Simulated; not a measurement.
## RbCl (001) on Al(100): work function and capacitance

Aim: how a film of RbCl (001) changes the work function of Al(100), and how thick it looks to a field.

Main program and level: unnamed code; plane-wave DFT, PBE-D3(BJ), built-in PAW, in the first sound run; inputs show where later runs differ.

### 1. The structure

The cell holds 20 atoms: 20 Al. Its edges and angles: a = 6.580 Å, b = 6.580 Å, c = 23.944 Å, α = 90.0°, β = 90.0°, γ = 90.0°. Vacuum lies along c.

### 2. The bare metal

The metal alone, strained to the film's lattice, gives the work function from which the change is counted. The dipole correction removes the false field that a one-sided slab makes across the periodic vacuum, so each face gets a flat vacuum level of its own.

Input file input.yaml:

```yaml
crystal:
  lattice:
    - [6.5799999997, 0.0, 0.0]
    - [0.0, 6.5799999997, 0.0]
    - [0.0, 0.0, 23.9443666564]
  atoms:
    - { symbol: Al, position: [0.1, 0.7, 0.3758712907] }
    - { symbol: Al, position: [0.3, 0.1, 0.3758712907] }
    - { symbol: Al, position: [0.5, 0.5, 0.3758712907] }
    - { symbol: Al, position: [0.7, 0.9, 0.3758712907] }
    - { symbol: Al, position: [0.9, 0.3, 0.3758712907] }
    - { symbol: Al, position: [0.0, 0.0, 0.4586237636] }
    - { symbol: Al, position: [0.2, 0.4, 0.4586237636] }
    - { symbol: Al, position: [0.4, 0.8, 0.4586237636] }
    - { symbol: Al, position: [0.6, 0.2, 0.4586237636] }
    - { symbol: Al, position: [0.8, 0.6, 0.4586237636] }
    - { symbol: Al, position: [0.1, 0.7, 0.5413762364] }
    - { symbol: Al, position: [0.3, 0.1, 0.5413762364] }
    - { symbol: Al, position: [0.5, 0.5, 0.5413762364] }
    - { symbol: Al, position: [0.7, 0.9, 0.5413762364] }
    - { symbol: Al, position: [0.9, 0.3, 0.5413762364] }
    - { symbol: Al, position: [0.0, 0.0, 0.6241287093] }
    - { symbol: Al, position: [0.2, 0.4, 0.6241287093] }
    - { symbol: Al, position: [0.4, 0.8, 0.6241287093] }
    - { symbol: Al, position: [0.6, 0.2, 0.6241287093] }
    - { symbol: Al, position: [0.8, 0.6, 0.6241287093] }
kpoints:
  mp_grid: { grid: [6, 6, 1] }
hamiltonian:
  xc: pbe
  dispersion: d3bj
scf:
  occupations: { method: fermi_dirac, width: 0.1 }
  convergence: { dr2_threshold: 1.0e-09 }
efield:
  axis: 3
  dipole_correction: true
  ramp_position: 0.97
  ramp_width: 0.06
relax:
  f_tol: 0.01
  max_steps: 90
  constraints: [{ sites: [0, 1, 2, 3, 4, 5, 6, 7, 8, 9] }]
output:
  write_potential: true
  write_density: true
  volumetric_format: npy
```

On the command line:

```bash
$ dft run input.yaml --threads 4 --pin off --max-ram 12288MiB --backend cpu --events-out ev --progress --plain --runs-dir out
```

Then come: film on the metal, relaxed, 24 atoms, units 1; atoms held, 24 atoms, units 1, field 0.1 V/Å; single point, 24 atoms, units 1, field -0.1 V/Å; response with the atoms held, 24 atoms, units 1; film on the metal, relaxed, 28 atoms, units 2; single point, 28 atoms, units 2, field 0.1 V/Å; atoms held, 28 atoms, units 2, field -0.1 V/Å; response with the atoms held, 28 atoms, units 2; film on the metal, relaxed, 32 atoms, units 3; atoms held, 32 atoms, units 3, field 0.1 V/Å; atoms held, 32 atoms, units 3, field -0.1 V/Å; response with the atoms held, 32 atoms, units 3; film on the metal, relaxed, 40 atoms, units 5; single point, 40 atoms, units 5, field 0.1 V/Å; single point, 40 atoms, units 5, field -0.1 V/Å; work function against thickness; varying the input; A changed input.

Q: Predict the work function with 5 units.

The thickest film changes the work function by -1.35 eV, to 3.05 eV; no ε of the film was obtained. The change is set by the first layers and then levels off. A fall is what compression of the metal's electron tail, or electrons passing from film to metal, would give.

| Quantity | Value |
| --- | --- |
| work function of the strained metal | 4.39 eV |
| work function with 1 unit | 3.20 eV |
| work function with 2 units | 3.10 eV |
| work function with 3 units | 3.06 eV |
| work function with 5 units | 3.05 eV |
| vacuum-equivalent thickness, 3 units, atoms held | 2.68 Å |

In some field runs the program warns of electrons in the vacuum, so the response of those films is left out. Atoms moved by up to 1.7 Å in the relaxation, so the end structure is to be read from its coordinates and not from the name. Film thickness counts from the metal's top layer to the film's top atom, and the fit includes the thinnest film, which has no interior. The metal is strained by 2.8 % against its tabulated lattice to fit the film, and one registry was run.

Measured cost of this study's runs, whether or not they are used above (k-mesh 6×6×1, cutoff 420 eV), all on 4 threads of Arm Neoverse V1, shared host:

| run | level | formula | atoms | runs | wall time |
| --- | --- | --- | --- | --- | --- |
| relaxation of atoms | PBE-D3(BJ) | Al | 20 | 1 | 36 s |
| relaxation of atoms | PBE-D3(BJ) | RbAl10Cl | 24 | 1 | 4.6 min |
| SCF | PBE-D3(BJ) | RbAl10Cl | 24 | 2 | 44 to 47 s each |
| relaxation of atoms and DOS | PBE-D3(BJ) | RbAl5Cl | 28 | 1 | 7.8 min |
| SCF | PBE-D3(BJ) | RbAl5Cl | 28 | 2 | 72 to 78 s each |
| relaxation of atoms | PBE-D3(BJ) | Rb3Al10Cl3 | 32 | 1 | 12 min |
| SCF | PBE-D3(BJ) | Rb3Al10Cl3 | 32 | 2 | 1.8 to 2 min each |
| relaxation of atoms | PBE-D3(BJ) | RbAl2Cl | 40 | 1 | 25 min |
| SCF | PBE-D3(BJ) | RbAl2Cl | 40 | 2 | 3.7 to 4.6 min each |
| SCF (altered settings) | RPBE+D3(BJ) | RbAl10Cl | 24 | 1 | 72 s |

[Logs are printed without paths, hosts, clocks, repeated set-up lines and the standing remarks that a program may print on its own settings, such as how far it seeks lower states.]

[Hosts, paths, dates, database ids (printed as entryN), source tags and the programs' standing remarks are cut or masked in the printed files.]

[Maps of the electrostatic potential energy from the program leave out the sawtooth potential of an applied field or a dipole correction, so their vacuum need not be flat; planar profiles and work functions include it.]
